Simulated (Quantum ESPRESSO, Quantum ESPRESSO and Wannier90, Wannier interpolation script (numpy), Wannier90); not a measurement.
## Spin Hall response of 1T WSSe monolayer

Wanted: a Wannier model of 1T WSSe monolayer with spin–orbit coupling and its spin Hall conductivity.

Method: PBE, plane waves, spinors with spin–orbit coupling; Wannier interpolation, in Quantum ESPRESSO and Wannier90.

This is a report of a sequence of runs, with most program output left out.

## Step 1: Set-up

The cell holds 3 atoms: 1 W, 1 S and 1 Se. Cell: a = 3.766 Å, b = 3.766 Å, c = 16.160 Å, α = 90.0°, β = 90.0°, γ = 120.0°. own sheet built from covalent radii, 13 A of vacuum; start for a relaxation. Vacuum lies along c.

 

## Step 2: Coarse relaxation

The built sheet is only a guess, so atoms and in-plane cell are relaxed first, cheaply: no spin–orbit coupling and a coarse mesh. The height of the cell is held.

Input file relax.in:

```
&control
  calculation = 'vc-relax', prefix = 'w', outdir = './tmp', pseudo_dir = './pseudo', forc_conv_thr = 2e-03, etot_conv_thr = 1e-5, nstep = 45
/
&system
  ibrav = 0, nat = 3, ntyp = 3
  ecutwfc = 77
  occupations = 'smearing', smearing = 'fd', degauss = 0.003675
/
&electrons
  conv_thr = 1e-09, mixing_beta = 0.4, electron_maxstep = 100
/
&ions
/
&cell
  cell_dofree = '2Dxy', press_conv_thr = 2.0
/
CELL_PARAMETERS angstrom
 3.7661400000 0.0000000000 0.0000000000
 -1.8830700000 3.2615730000 0.0000000000
 0.0000000000 0.0000000000 16.1600000000
ATOMIC_SPECIES
 W 1.0 W.upf
 S 1.0 S.upf
 Se 1.0 Se.upf
ATOMIC_POSITIONS crystal
 W 0.0000000000 0.0000000000 0.5051604500
 S 0.3333333300 0.6666666700 0.5952323100
 Se 0.6666666700 0.3333333300 0.3996072400
K_POINTS automatic
 5 5 1 0 0 0
```

On the command line:

```
> OMP_NUM_THREADS=1 mpirun -n 4 pw.x -nk 4 -in relax.in > relax.out
```

It took 2.8 min on 4 MPI ranks of Arm Neoverse V2, shared host.

Over 14 geometries the lattice constant goes from 3.766 to 3.236 Å and the thickness between the outer atoms from 3.16 to 3.32 Å; the total force ends at 0.0036 eV/Å.

## Step 3: Relaxation

A finer mesh and a tighter force limit finish the relaxation; a new start also renews the basis for the changed cell.

Input file relax.in:

```
&control
  calculation = 'vc-relax', prefix = 'w', outdir = './tmp', pseudo_dir = './pseudo', forc_conv_thr = 4e-04, etot_conv_thr = 1e-5, nstep = 45
/
&system
  ibrav = 0, nat = 3, ntyp = 3
  ecutwfc = 77
  occupations = 'smearing', smearing = 'fd', degauss = 0.003675
/
&electrons
  conv_thr = 1e-09, mixing_beta = 0.4, electron_maxstep = 100
/
&ions
/
&cell
  cell_dofree = '2Dxy', press_conv_thr = 0.5
/
CELL_PARAMETERS angstrom
 3.2358850214 0.0000000000 0.0000000000
 -1.6179425107 2.8023586323 0.0000000000
 0.0000000000 0.0000000000 16.1600000000
ATOMIC_SPECIES
 W 1.0 W.upf
 S 1.0 S.upf
 Se 1.0 Se.upf
ATOMIC_POSITIONS crystal
 W -0.0000000000 -0.0000000000 0.5055922833
 S 0.3333333333 0.6666666667 0.5998357658
 Se 0.6666666667 0.3333333333 0.3945719509
K_POINTS automatic
 8 8 1 0 0 0
```

Run time: 60 s. Hardware: 4 MPI ranks; 4 min of CPU time.

Over 4 geometries the lattice constant goes from 3.236 to 3.236 Å and the thickness between the outer atoms from 3.32 to 3.32 Å; the total force ends at 0.0027 eV/Å.

## Step 4: The state with spin–orbit coupling

Without spin–orbit coupling the spin Hall conductivity of a non-magnetic crystal vanishes, so the run uses two-component states. It also sets the energy scale for the windows of the Wannier step.

Input file scf.in:

```
&control
  calculation = 'scf', prefix = 'w', outdir = './tmp', pseudo_dir = './pseudo'
/
&system
  ibrav = 0, nat = 3, ntyp = 3
  ecutwfc = 88
  occupations = 'smearing', smearing = 'fd', degauss = 0.003675
  nbnd = 49
  noncolin = .true., lspinorb = .true.
/
&electrons
  conv_thr = 1e-09, mixing_beta = 0.4, mixing_mode = 'TF', electron_maxstep = 100
/
CELL_PARAMETERS angstrom
 3.23557436 0.00000000 0.00000000
 -1.61778718 2.80208959 0.00000000
 0.00000000 0.00000000 16.16000000
ATOMIC_SPECIES
 W 1.0 W.upf
 S 1.0 S.upf
 Se 1.0 Se.upf
ATOMIC_POSITIONS crystal
 W -0.00000000 -0.00000000 0.50486881
 S 0.33333333 0.66666667 0.60027779
 Se 0.66666667 0.33333333 0.39485340
K_POINTS automatic
 8 8 1 0 0 0
```

On the command line:

```
> OMP_NUM_THREADS=1 mpirun -n 4 pw.x -nk 4 -in scf.in > scf.out
```

Wall time 3.4 min (4 MPI ranks); 14 min of CPU time.

Read from the output:

```yaml
fermi_energy: 2.234 eV
```

The run, held to time reversal, converged; its Fermi energy lies at 2.23 eV on this program's zero.

## Step 5: States along a path

A path that lies mostly off the mesh serves as the test of the interpolation.

Input file bands.in:

```
&control
  calculation = 'bands', prefix = 'w', outdir = './tmp', pseudo_dir = './pseudo', verbosity = 'low'
/
&system
  ibrav = 0, nat = 3, ntyp = 3
  ecutwfc = 88
  occupations = 'smearing', smearing = 'fd', degauss = 0.003675
  nbnd = 49
  noncolin = .true., lspinorb = .true.
/
&electrons
  conv_thr = 1e-09, mixing_beta = 0.4, mixing_mode = 'TF', electron_maxstep = 100, diago_full_acc = .true.
/
CELL_PARAMETERS angstrom
 3.23557436 0.00000000 0.00000000
 -1.61778718 2.80208959 0.00000000
 0.00000000 0.00000000 16.16000000
ATOMIC_SPECIES
 W 1.0 W.upf
 S 1.0 S.upf
 Se 1.0 Se.upf
ATOMIC_POSITIONS crystal
 W -0.00000000 -0.00000000 0.50486881
 S 0.33333333 0.66666667 0.60027779
 Se 0.66666667 0.33333333 0.39485340
K_POINTS crystal_b
4
 0.00000000 0.00000000 0.00000000 10
 0.50000000 0.00000000 0.00000000 10
 0.33333333 0.33333333 0.00000000 10
 0.00000000 0.00000000 0.00000000 10
```

On the command line:

```
> OMP_NUM_THREADS=1 mpirun -n 4 pw.x -nk 4 -in bands.in > bands.out
```

Elapsed: 3.6 min, on 4 MPI ranks.

## Step 6: Non-self-consistent run

This interface needs every point of a uniform mesh, without symmetry, and many empty states for the outer window.

Input file nscf.in:

```
&control
  calculation = 'nscf', prefix = 'w', outdir = './tmp', pseudo_dir = './pseudo', verbosity = 'low'
/
&system
  ibrav = 0, nat = 3, ntyp = 3
  ecutwfc = 88
  occupations = 'smearing', smearing = 'fd', degauss = 0.003675
  nbnd = 112
  noncolin = .true., lspinorb = .true.
  nosym = .true., noinv = .true.
/
&electrons
  conv_thr = 1e-09, mixing_beta = 0.4, mixing_mode = 'TF', electron_maxstep = 100, diago_full_acc = .true.
/
CELL_PARAMETERS angstrom
 3.23557436 0.00000000 0.00000000
 -1.61778718 2.80208959 0.00000000
 0.00000000 0.00000000 16.16000000
ATOMIC_SPECIES
 W 1.0 W.upf
 S 1.0 S.upf
 Se 1.0 Se.upf
ATOMIC_POSITIONS crystal
 W -0.00000000 -0.00000000 0.50486881
 S 0.33333333 0.66666667 0.60027779
 Se 0.66666667 0.33333333 0.39485340
K_POINTS crystal
25
 0.0000000000 0.0000000000 0.0000000000 0.04000000
 0.0000000000 0.2000000000 0.0000000000 0.04000000
 0.0000000000 0.4000000000 0.0000000000 0.04000000
 ... (the rest of the uniform mesh)
```

On the command line:

```
> OMP_NUM_THREADS=1 mpirun -n 4 pw.x -nk 4 -in nscf.in > nscf.out
```

It took 9 min on 4 MPI ranks; 36 min of CPU time.

## Step 7: The interface to Wannier90

Overlaps between neighbouring points give spreads and the position operator; the spin matrices serve the spin current.

Input file pw2wan.in:

```
&inputpp
  outdir = './tmp', prefix = 'w', seedname = 'w'
  write_mmn = .true., write_amn = .true., write_spn = .true., spn_formatted = .true.
/
```

On the command line:

```
> OMP_NUM_THREADS=1 mpirun -n 4 pw2wannier90.x -in pw2wan.in > pw2wannier90.out
```

Wall time 51 s (4 MPI ranks).

## Step 8: Wannier90

The subspace is chosen for smoothness across the zone with the frozen states kept; with no localisation steps the functions are the projections of the trial orbitals on that subspace.

Input file w.win:

```
num_wann = 28
num_bands = 94
exclude_bands = 1-18
dis_win_max = 23.85
dis_froz_max = 5.23
dis_num_iter = 100
dis_conv_tol = 1e-7
dis_mix_ratio = 0.8
num_iter = 0
conv_tol = 1e-6
conv_window = 4
num_print_cycles = 50
guiding_centres = true
spinors = true
spn_formatted = true
write_u_matrices = true
begin projections
f=-0.000000,-0.000000,0.504869:s;d
f=0.333333,0.666667,0.600278:s;p
f=0.666667,0.333333,0.394853:s;p
end projections
begin unit_cell_cart
ang
 3.23557436 0.00000000 0.00000000
 -1.61778718 2.80208959 0.00000000
 0.00000000 0.00000000 16.16000000
end unit_cell_cart
begin atoms_frac
W -0.00000000 -0.00000000 0.50486881
S 0.33333333 0.66666667 0.60027779
Se 0.66666667 0.33333333 0.39485340
end atoms_frac
mp_grid = 5 5 1
begin kpoints
 0.0000000000 0.0000000000 0.0000000000
 0.0000000000 0.2000000000 0.0000000000
 0.0000000000 0.4000000000 0.0000000000
 ... (the rest of the uniform mesh)
end kpoints
```

On the command line:

```
> OMP_NUM_THREADS=1 mpirun -n 4 wannier90.x w > wannier90.out
```

Wannier90's subspace iteration was stopped at its cap, which is common practice; the check of the interpolation is the first test of the model.

This step gave:

```
gauge-invariant spread : 33.65 Å²
diagonal spread        : 0.08674 Å²
off-diagonal spread    : 12.76 Å²
total spread           : 46.49 Å²
```

## Step 9: Check of the interpolation

Before any sum the model is held against the path.

Input file w.win:

```
(the same file with)
geninterp = true
```

On the command line:

```
> OMP_NUM_THREADS=1 postw90.x w > geninterp.out
```

Wannier model against the run's bands. Electronic bands along the path, in eV, zero at the Fermi level; # counts the bands kept:

| point | #11 | #12 | #13 | #14 | #15 | #16 | #17 | #18 |
| --- | --- | --- | --- | --- | --- | --- | --- | --- |
| Γ | -0.66 | -0.66 | -0.54 | -0.54 | -0.09 | -0.09 | 0.19 | 0.19 |
| halfway | -1.77 | -1.71 | -1.48 | -1.48 | 0.49 | 0.61 | 1.10 | 1.11 |
| M | -2.12 | -2.12 | -1.50 | -1.50 | 1.47 | 1.47 | 1.93 | 1.93 |
| halfway | -3.21 | -3.18 | -0.74 | -0.71 | 1.19 | 1.29 | 1.66 | 1.82 |
| K | -4.10 | -4.05 | 0.30 | 0.46 | 0.51 | 0.77 | 1.17 | 1.20 |
| halfway | -2.43 | -2.32 | -0.83 | -0.68 | -0.07 | 0.16 | 1.43 | 1.56 |
| Γ | -0.66 | -0.66 | -0.54 | -0.54 | -0.09 | -0.09 | 0.19 | 0.19 |

The same for DFT:

| point | #11 | #12 | #13 | #14 | #15 | #16 | #17 | #18 |
| --- | --- | --- | --- | --- | --- | --- | --- | --- |
| Γ | -0.66 | -0.66 | -0.54 | -0.54 | -0.09 | -0.09 | 0.19 | 0.19 |
| M | -2.14 | -2.14 | -1.56 | -1.56 | 1.59 | 1.59 | 2.16 | 2.16 |
| K | -4.01 | -3.97 | 0.29 | 0.41 | 0.45 | 0.69 | 1.05 | 1.05 |
| Γ | -0.66 | -0.66 | -0.54 | -0.54 | -0.09 | -0.09 | 0.19 | 0.19 |

Numbers from this step:

* miss along the path near the Fermi energy, r.m.s.: 0.038 eV
* miss along the path near the Fermi energy, largest: 0.1431 eV

## Step 10: Berry-phase sums

The spin Berry curvature peaks sharply where spin–orbit coupling splits states near the Fermi energy, so the sum is repeated on finer meshes, and a temperature smooths the occupation step.

A script takes Wannier90's subspace and gauge as they are, with no iterations of its own, and reads the exact spin matrices. Pairs of states closer than 0.02 eV are damped in the spin and orbital sums (the key broadening serves the optics alone). Meshes are rounded to multiples of the Wannier mesh, and the results are averaged over the point group, which imposes its zeros and equalities. The cell holds 16.2 Å along the normal, vacuum included. Logs give S/cm of that cell; tables and results give the sheet's conductance, and components with a current or field along the normal have no meaning.

Input file berry.in:

```
seed = w
model = wannier90
reduce_mesh = true
fermi_energy = 2.23433
temperature = 300
threads = 4
electrons = 18
meshes = 60 60 1  125 125 1  185 185 1
outer_window = -13.45 23.85
frozen_window = -13.45 5.23
broadening = 0.1
plane = -0.5 -0.5 -0.0  1 0 0  0 1 0
plane_points = 61
node_window = 0.2
node_mesh = 14
filled_bands = 18
```

On the command line:

```
> python berry.py berry.in
```

Elapsed: 6.6 s, on 4 threads; peak memory 0.19 GiB; 16 s of CPU time.

Counting electrons on the dense mesh moves the Fermi energy by +54 meV from the typed one; the mesh and smearing of the self-consistent run and the miss of the model all enter. All sums of the script use the moved value.

The model follows the run's bands within 1.5 eV of the Fermi energy to 38 meV r.m.s. and 143 meV at worst, inside the 50 and 400 meV that were set as limits.

On the meshes from coarse to fine the spin Hall component z:xy at 300 K reads -0.701, -0.624 and -0.629 (hbar/e) e²/h. The last step changes it by under 1 %.

Table of hybrid Wannier centre by k along the second vector; 7 of 18 lines; values in fraction of the first vector:

| k along the second vector | 1 | 2 | 3 | 4 | 5 | 6 | 7 |
| --- | --- | --- | --- | --- | --- | --- | --- |
| 0.000 | 0.002 | 0.002 | 0.065 | 0.065 | 0.297 | 0.297 | 0.337 |
| 0.050 | 0 | 0.129 | 0.147 | 0.298 | 0.301 | 0.337 | 0.338 |
| 0.100 | 0.164 | 0.174 | 0.305 | 0.305 | 0.335 | 0.338 | 0.389 |
| 0.150 | 0.175 | 0.182 | 0.307 | 0.316 | 0.332 | 0.337 | 0.364 |
| 0.200 | 0.179 | 0.188 | 0.295 | 0.32 | 0.327 | 0.338 | 0.344 |
| 0.250 | 0.155 | 0.181 | 0.255 | 0.264 | 0.321 | 0.325 | 0.339 |
| 0.300 | 0.134 | 0.234 | 0.241 | 0.287 | 0.322 | 0.334 | 0.336 |
| 0.350 | 0.224 | 0.245 | 0.273 | 0.282 | 0.333 | 0.335 | 0.349 |
| 0.400 | 0.23 | 0.258 | 0.277 | 0.287 | 0.335 | 0.339 | 0.344 |
| 0.450 | 0.239 | 0.268 | 0.284 | 0.294 | 0.339 | 0.343 | 0.345 |
| 0.500 | 0.262 | 0.262 | 0.293 | 0.293 | 0.342 | 0.342 | 0.405 |
| 0.550 | 0.239 | 0.268 | 0.284 | 0.294 | 0.339 | 0.343 | 0.345 |
| 0.600 | 0.23 | 0.258 | 0.277 | 0.287 | 0.335 | 0.339 | 0.344 |
| 0.650 | 0.224 | 0.245 | 0.273 | 0.282 | 0.333 | 0.335 | 0.349 |
| 0.700 | 0.134 | 0.234 | 0.241 | 0.287 | 0.322 | 0.334 | 0.336 |
| 0.750 | 0.155 | 0.181 | 0.255 | 0.264 | 0.321 | 0.325 | 0.339 |
| 0.800 | 0.179 | 0.188 | 0.295 | 0.32 | 0.327 | 0.338 | 0.344 |
| 0.850 | 0.175 | 0.182 | 0.307 | 0.316 | 0.332 | 0.337 | 0.364 |
| 0.900 | 0.164 | 0.174 | 0.305 | 0.305 | 0.335 | 0.338 | 0.389 |
| 0.950 | 0 | 0.129 | 0.147 | 0.298 | 0.301 | 0.337 | 0.338 |
| 1.000 | 0.002 | 0.002 | 0.065 | 0.065 | 0.297 | 0.297 | 0.337 |

The lowest 18 bands of the model come within 32 meV of the next, too close against the model's miss for its index to be trusted.

T = 300 K, mesh [185, 185, 1]. Table of spin Hall conductivity, z:xy by shift of the Fermi energy, zero at the neutral filling:

shift of the Fermi energy (eV), spin Hall conductivity, z:xy ((hbar/e) e²/h) and a bar from the least value:
```
    -1.50      -0.24 #############
    -1.40      -0.34 ############
    -1.30      -0.61 ########
    -1.20      -0.95 ###
    -1.10      -1.17 
    -1.00      -1.10 #
    -0.90      -0.74 ######
    -0.80      -0.68 #######
    -0.65      -0.52 #########
    -0.55      -0.54 #########
    -0.45      -0.58 ########
    -0.35      -0.61 ########
    -0.25      -0.64 #######
    -0.15      -0.64 #######
    -0.05      -0.64 #######
     0.00      -0.63 #######
     0.05      -0.71 ######
     0.15      -0.73 ######
     0.25      -0.20 #############
     0.35      -0.32 ############
     0.45      -1.01 ##
     0.55      -0.69 #######
     0.65       0.16 ##################
     0.80       0.85 ############################
     0.90       1.00 ##############################
     1.00       0.91 #############################
     1.10       0.78 ###########################
     1.20       0.69 ##########################
     1.30       0.79 ###########################
     1.40       0.84 ############################
     1.50       0.51 #######################
```

Sign(Ω) log10(1 + |Ω|/Å²), Ω along z of the filled states over k along [1.0, 0.0, 0.0] and k along [0.0, 1.0, 0.0].

Values, 12 rows by 16 columns, each cell a mean:
```
 0.05 -0.21 -0.38 -0.83 -1.27 -0.61 -0.34 -0.15  0.15  0.30  0.32  0.80  1.06  0.36  0.29  0.22
 0.32  0.14 -0.14 -0.50 -0.92 -0.91 -0.52 -0.15  0.14  0.32  0.30  0.26  0.27  0.26  0.26  0.32
 0.77  0.57  0.29 -0.06 -0.62 -0.88 -0.85 -0.26  0.18  0.47  0.64  0.86  0.68  0.22  0.50  0.95
 1.13  1.04  0.83  0.67  0.14 -0.59 -0.72 -0.39  0.37  0.81  0.92  1.23  0.94  0.33  0.29  0.79
 0.41  0.65  0.79  0.95  0.81  0.15  0.04  0.12  0.19  0.79  0.92  0.87  0.62  0.38  0.30  0.32
 0.18  0.19  0.23  0.39  0.50  0.13 -0.27  0.08 -0.20  0.01  0.49  0.42  0.24  0.18  0.18  0.18
-0.18 -0.18 -0.18 -0.24 -0.42 -0.49 -0.01  0.20 -0.08  0.27 -0.13 -0.50 -0.39 -0.23 -0.19 -0.18
-0.32 -0.30 -0.38 -0.62 -0.87 -0.92 -0.79 -0.19 -0.12 -0.04 -0.15 -0.81 -0.95 -0.79 -0.65 -0.41
-0.79 -0.29 -0.33 -0.94 -1.23 -0.92 -0.81 -0.37  0.39  0.72  0.59 -0.14 -0.67 -0.83 -1.04 -1.13
-0.95 -0.50 -0.22 -0.68 -0.86 -0.64 -0.47 -0.18  0.26  0.85  0.88  0.62  0.06 -0.29 -0.57 -0.77
-0.32 -0.26 -0.26 -0.27 -0.26 -0.30 -0.32 -0.14  0.15  0.52  0.91  0.92  0.50  0.14 -0.14 -0.32
-0.22 -0.29 -0.36 -1.06 -0.80 -0.32 -0.30 -0.15  0.15  0.34  0.61  1.27  0.83  0.38  0.21 -0.05
```
Columns: k along [1.0, 0.0, 0.0] from -0.5 to 0.5; rows upwards: k along [0.0, 1.0, 0.0] from -0.5 to 0.5.

## Step 11: Size in conductance quanta

The log gives -150.9 (ħ/e) × S/cm for a cell 16.16 Å high. A sheet's conductance is that value times the height: -150.9 S/cm × 16.16×10⁻⁸ cm = -2.439×10⁻⁵ S. One quantum is e²/h = 3.874×10⁻⁵ S, so the sheet carries -0.629 (ħ/e) × e²/h, whatever the vacuum.

## Step 12: Summary of results

- spin Hall conductivity z:xy (spin:current,field) at 300 K: -0.629 (hbar/e) e²/h
- Wannier functions: 28, miss along the path 38 meV r.m.s. near the Fermi energy

**Reading.** The spin Hall conductivity z:xy is -0.629 (hbar/e) e²/h. The curvature is concentrated in small spots (up to 6486 Å² on the map), which is why the sums need dense meshes. Only the intrinsic part is computed; wherever there are carriers, scattering adds side-jump and skew parts of either sign.

[Logs and program files are shortened in this print: banners, set-up blocks, solver, clock and traceback lines can be left out without a mark of their own.]

[Logs are printed without paths, hosts, clocks, repeated set-up lines and the standing remarks that a program may print on its own settings, such as how far it seeks lower states.]

[Hosts, paths, dates, database ids (printed as entryN), source tags and the programs' standing remarks are cut or masked in the printed files.]

[Where a cell is said to come from a database of computed structures, the database is the Materials Project.]

[Lattice constants of own cells that a recipe calls measured were typed without a cited source.]

[This study's Quantum ESPRESSO runs used version 7.5.]
